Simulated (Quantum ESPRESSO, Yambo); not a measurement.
# Te2W (2H monolayer): G0W0 with Yambo, start to end, part 2 of 3

How does a plane-wave GW calculation on Te2W (2H monolayer) run from the first input to the gap?

Quantum ESPRESSO 7.5 and Yambo 5.3.0; PBE and many-body steps on it, plane waves. Known limits of the many-body steps: not at the basis limit; no spin-orbit coupling.

So far. Step 2 (Ground state): The gap is direct, at (0.333, 0.333, 0.000). Step 3 (Bands along the symmetry lines): The gap is 1.053 eV, as in the run before at this level.

## Step 4: Empty states on the mesh, 6×6×1 mesh, 118 bands

Level of this step: DFT, PBE, plane waves, norm-conserving pseudopotentials (Quantum ESPRESSO).

The sums over transitions need many empty states on a uniform mesh; this step solves for them.

File pw.in:

```
&control
  calculation = 'nscf'
  prefix = 'x'
  outdir = 'o'
  pseudo_dir = 'pseudo'
/
&system
  ibrav = 0
  nat = 3
  ntyp = 2
  ecutwfc = 88.0
  nbnd = 118
  force_symmorphic = .true.
/
&electrons
  conv_thr = 1e-9
  electron_maxstep = 80
  diago_full_acc = .true.
  diago_thr_init = 5e-6
/
ATOMIC_SPECIES
  W 183.84 W.upf
  Te 127.6 Te.upf
CELL_PARAMETERS angstrom
  3.5629589820 0.0000000000 0.0000000000
  -1.7814794910 3.0856129910 0.0000000000
  0.0000000000 0.0000000000 17.0000000000
ATOMIC_POSITIONS crystal
  W 0.3333333333 0.6666666667 0.5000000000
  Te 0.6666666667 0.3333333333 0.6068404157
  Te 0.6666666667 0.3333333333 0.3931595843
K_POINTS automatic
  6 6 1 0 0 0
```

Run with:

```
$ OMP_NUM_THREADS=1 mpirun -n 8 pw.x -nk 4 -in pw.in > pw.out
```

Output:

```text
[banner, memory and clock lines left out]
Program PWSCF v.7.5 starts

     Atomic positions and unit cell read from directory:
     o/x.save/

     Message from routine setup:
     using ibrav=0 with symmetry is DISCOURAGED, use correct ibrav instead

     bravais-lattice index     =            0
     lattice parameter (alat)  =       6.7330  a.u.
     unit-cell volume          =    1261.2402 (a.u.)^3
     number of atoms/cell      =            3
     number of atomic types    =            2
     number of electrons       =        62.00
     number of Kohn-Sham states=          118
     kinetic-energy cutoff     =      88.0000  Ry
     charge density cutoff     =     352.0000  Ry
     Exchange-correlation= PBE
                           (   1   4   3   4   0   0   0)

     celldm(1)=   6.733017  celldm(2)=   0.000000  celldm(3)=   0.000000
     celldm(4)=   0.000000  celldm(5)=   0.000000  celldm(6)=   0.000000

     crystal axes: (cart. coord. in units of alat)
               a(1) = (   1.000000   0.000000   0.000000 )
               a(2) = (  -0.500000   0.866025   0.000000 )
               a(3) = (   0.000000   0.000000   4.771315 )

     reciprocal axes: (cart. coord. in units 2 pi/alat)
               b(1) = (  1.000000  0.577350 -0.000000 )
               b(2) = (  0.000000  1.154701  0.000000 )
               b(3) = (  0.000000 -0.000000  0.209586 )
     Pseudo is Norm-conserving + core correction, Zval = 14.0
     Generated using ONCVPSP code by D. R. Hamann
     Using radial grid of 1396 points,  8 beta functions with:
     Pseudo is Norm-conserving + core correction, Zval = 24.0
     Generated using ONCVPSP code by D. R. Hamann
     Using radial grid of 1294 points,  8 beta functions with:
     W                14.00   183.84000     W ( 1.00)
     Te               24.00   127.60000     Te( 1.00)

     12 Sym. Ops. (no inversion) found

   Cartesian axes

     site n.     atom                  positions (alat units)
         1        W      tau(   1) = (  -0.0000000   0.5773503   2.3856576  )
         2        Te     tau(   2) = (   0.5000000   0.2886751   2.8954268  )
         3        Te     tau(   3) = (   0.5000000   0.2886751   1.8758883  )

     number of k points=     7
                       cart. coord. in units 2pi/alat
        k(    1) = (   0.0000000   0.0000000   0.0000000), wk =   0.0555556
        k(    2) = (   0.0000000   0.1924501   0.0000000), wk =   0.3333333
        k(    3) = (   0.0000000   0.3849002   0.0000000), wk =   0.3333333
        k(    4) = (   0.0000000  -0.5773503   0.0000000), wk =   0.1666667
        k(    5) = (   0.1666667   0.2886751   0.0000000), wk =   0.3333333
        k(    6) = (   0.1666667   0.4811252   0.0000000), wk =   0.6666667
        k(    7) = (   0.3333333   0.5773503   0.0000000), wk =   0.1111111

     Dense  grid:   140513 G-vectors     FFT dimensions: (  45,  45, 192)

     The potential is recalculated from file :
     o/x.save/charge-density

     Starting wfcs are   36 randomized atomic wfcs +   82 random wfcs

     Band Structure Calculation

     End of band structure calculation

          k = 0.0000 0.0000 0.0000 ( 17489 PWs)   bands (ev):

  -156.3903-156.3903-106.4367-106.4367-106.4367-106.4367-106.3753-106.3753
   -71.1036 -35.2961 -35.2798 -35.2798 -33.7277 -33.7277 -33.7178 -33.7178
   -33.6720 -33.6720 -33.6625 -33.6611 -33.6611 -33.6542 -10.0601  -8.9126
    -2.6461   0.9332   1.0960   1.0960   1.9929   1.9929   2.3959   5.9141
[...]
[... 3 further rows ...]
[...]
33.0165  33.9074  33.9074  34.5772  34.7286  34.7288

          k = 0.0000 0.1925 0.0000 ( 17517 PWs)   bands (ev):

  -156.3903-156.3903-106.4368-106.4368-106.4368-106.4367-106.3753-106.3752
[...]
[... 3 further rows ...]
[...]
33.7508  33.7972  33.9759  34.0278  34.1913  35.0728

          k = 0.0000 0.3849 0.0000 ( 17580 PWs)   bands (ev):

  -156.3903-156.3903-106.4369-106.4369-106.4368-106.4368-106.3753-106.3752
[...]
22.8978  22.9886  23.3500  23.4486  24.0160  24.5018  24.7983  25.0309
     [... 3 further rows ...]
    32.3892  32.6464  32.6855  32.7459  33.2133  33.2907  33.8142  34.0218
    34.3047  34.3786  34.6978  34.9526  35.3152  35.3770

          k = 0.0000-0.5774 0.0000 ( 17584 PWs)   bands (ev):

     [... further k-points ...]

     highest occupied, lowest unoccupied level (ev):     2.9054    3.9582

     XML data file, pseudopotentials, collected wavefunctions
```

The job ended after 34 s (8 MPI ranks of Arm Neoverse V1, shared host; peak memory 1.2 GiB; 4.5 min of CPU time).

This step gave:

```
gap                                                           : 1.053 eV
k of the valence top                                          : 0.3333, 0.3333, 0
k of the conduction bottom                                    : 0.3333, 0.3333, 0
least direct gap                                              : 1.053 eV
k points computed                                             : 7
lowest point of the top converged band, above the valence top : 31.82 eV
```

On this mesh the gap is 1.053 eV.

## Step 5: Conversion and set-up

This step: Yambo 5.3.0; conversion and set-up on PBE, plane waves, norm-conserving pseudopotentials.

The states are converted to the many-body program's format and the q mesh is built.

Run with:

```
$ (cd o/x.save; p2y > p2y.log; mv SAVE ../..); yambo > setup.log
```

Output:

```text
 Yambo, version 5.3.0

 [02] CORE Variables Setup
 =========================

  [02.01] Unit cells
  ==================

  Cell kind             :  HCP
  Atoms in the cell     :  W  Te
  number of W  atoms    :  1
  number of Te atoms    :  2

  List of atomic masses
  Mass of W     :  183.8400
  Mass of Te    :  127.6000

  List of atomic coordinates    : [cc]
  W1       : -0.33665E-09   3.8873       16.063      order 1
  Te1       :   3.36651   1.94365  19.49496  order 2
  Te2       :   3.36651   1.94365  12.63039  order 3

  Alat factors          :   6.73302   5.83096  32.12534 [a.u.]
  Direct lattice volume :   1261.24    [a.u.]
  Direct lattice vectors:  A[ 1 ]  A[ 2 ]  A[ 3 ]
   A[ 1 ]:  1.000000  0.000000  0.000000  [iru]
   6.733017  0.000000  0.000000  [cc]
   A[ 2 ]: -0.500000  1.000000  0.000000  [iru]
  -3.366508  5.830963  0.000000  [cc]
   A[ 3 ]:  0.000000  0.000000  1.000000  [iru]
    0.00000   0.00000  32.12534  [cc]

  Recip. lattice volume :  0.196672 [a.u.]
  Recip. lattice vectors:  B[ 1 ]  B[ 2 ]  B[ 3 ]
   B[ 1 ]:  1.000000  0.500000  0.000000  [iku]
   0.933190  0.538778 -0.000000  [cc]
   B[ 2 ]:  0.000000  1.000000  0.000000  [iku]
   0.000000  1.077555  0.000000  [cc]
   B[ 3 ]:  0.000000  0.000000  1.000000  [iku]
   0.000000 -0.000000  0.195583  [cc]

  [02.02] Symmetries
  ==================

  Inversion symmetry    : yes
  Spatial inversion     : no
  Inversion index       :  13
  K-space Time-reversal : yes
  Magnetic symmetries   : no
  Time-reversal derived K-space symmetries:  13  24
  Group table correct   : yes
  Symmetries units      :  [cc]

   [S  1]:   1.0000       0.0000       0.0000      0.30692E-16   1.0000       0.0000       0.0000       0.0000       1.0000
   [S  2]:  -1.0000       0.0000       0.0000     -0.30692E-16   1.0000       0.0000       0.0000       0.0000      -1.0000
   [S  3]: -0.500000  0.866025  0.000000 -0.866025 -0.500000  0.000000  0.000000  0.000000  1.000000
[...]
[S  9]: -0.500000 -0.866025  0.000000  0.866025 -0.500000  0.000000  0.000000  0.000000 -1.000000
   [S 10]: -0.500000  0.866025  0.000000 -0.866025 -0.500000  0.000000  0.000000  0.000000 -1.000000
     [... 12 further rows ...]
   [S*23]: -0.500000 -0.866025 -0.000000 -0.866025  0.500000 -0.000000 -0.000000 -0.000000 -1.000000
   [S*24]: -0.500000  0.866025 -0.000000  0.866025  0.500000 -0.000000 -0.000000 -0.000000 -1.000000

  [02.03] Reciprocal space
  ========================

  nG shells         :   6380
  nG charge         :  140513
  nG WFs            :  21027
  nC WFs            :  17613
  G-vecs. in first 80 shells:  [ Number ]
     1    3    5    7    9   11   17   29   41
    43   55   67   69   81   83   95  107  109
   115  127  139  151  153  165  177  189  201
[...]
777   789   801   803   815   827   851   863
  ...
  Shell energy in first 80 shells:  [ mHa ]
[...]
K/Q-points units:
  rlu = crystal or reduced units; cc = cartesian coordinates; iku = interal k-units

  K [1]          [rlu]:  0.000000  0.000000  0.000000
         WF components:  17489
  K [2]          [rlu]:  0.000000  0.166667  0.000000
         WF components:  17517
  K [3]          [rlu]:  0.000000  0.333333  0.000000
         WF components:  17580
  K [4]          [rlu]:  0.000000 -0.500000  0.000000
         WF components:  17584
  K [5]          [rlu]:  0.166667  0.166667  0.000000
         WF components:  17572
  K [6]          [rlu]:  0.166667  0.333333  0.000000
         WF components:  17613
  K [7]          [rlu]:  0.333333  0.333333  0.000000
         WF components:  17610

  [02.05] Energies & Occupations
  ==============================

  [X] === General ===
  [X] Electronic Temperature                        :  0.000000  0.000000 [eV K]
  [X] Bosonic    Temperature                        :  0.000000  0.000000 [eV K]
  [X] Finite Temperature mode                       : no
  [X] El. density                                   :  0.33173E+24 [cm-3]
  [X] Fermi Level                                   :  2.905406 [eV]

  [X] === Gaps and Widths ===
  [X] Conduction Band Min                           :  1.052790 [eV]
  [X] Valence Band Max                              :  0.000000 [eV]
  [X] Filled Bands                                  :  31
  [X] Empty Bands                                   :   32  118
  [X] Direct Gap                                    :  1.052790 [eV]
  [X] Direct Gap localized at k                     :   7
  [X] Indirect Gap                                  :  1.052790 [eV]
  [X] Indirect Gap between kpts                     :   7   7
  [X] Last valence band width                       :  0.858518 [eV]
  [X] 1st conduction band width                     :  1.955907 [eV]

  E @ K [1]:  [eV]
  -159.2957 -159.2957 -109.3421 -109.3421 -109.3421 -109.3421 -109.2807 -109.2806
[...]
occ @ K [1]
[...]
E @ K [2]:  [eV]
[...]
occ @ K [2]
[...]
E @ K [3]:  [eV]
[...]
occ @ K [3]
[...]
E @ K [4]:  [eV]
[...]
occ @ K [4]
[...]
E @ K [5]:  [eV]
[...]
occ @ K [5]
[...]
E @ K [6]:  [eV]
[...]
occ @ K [6]
[...]
E @ K [7]:  [eV]
[...]
occ @ K [7]
[...]
0.000000  0.000000  0.000000  0.000000  0.000000  0.000000  0.000000  0.000000
   0.000000  0.000000  0.000000  0.000000  0.000000  0.000000  0.000000  0.000000

 [03] Transferred momenta grid and indexing
 ==========================================

 IBZ Q-points                                      :   7
 BZ  Q-points                                      :   36

 K/Q-points units:
 rlu = crystal or reduced units; cc = cartesian coordinates; iku = interal k-units

 Q [1]          [rlu]:  0.000000  0.000000  0.000000
 Q [2]          [rlu]:  0.59066E-17  0.16667       0.0000
 Q [3]          [rlu]:  0.11813E-16  0.33333       0.0000
 Q [4]          [rlu]: -0.17720E-16 -0.50000       0.0000
 Q [5]          [rlu]:  0.166667  0.166667  0.000000
 Q [6]          [rlu]:  0.166667  0.333333  0.000000
 Q [7]          [rlu]:  0.333333  0.333333  0.000000

  [03.01] X indexes
  =================

   [03.01.01] Sigma indexes
   ========================

 [06] Game Over & Game summary
```

[end of part 2 of 3]

[Paths, hosts, dates, memory and timing lines, banners, echoed tables and standing remarks are left out of the program output.]

[Logs are printed without paths, hosts, clocks, repeated set-up lines and the standing remarks that a program may print on its own settings, such as how far it seeks lower states.]

[Runs of the session that timed out or met a known fault of the program may be left out.]

[Hosts, paths, dates, database ids (printed as entryN), source tags and the programs' standing remarks are cut or masked in the printed files.]
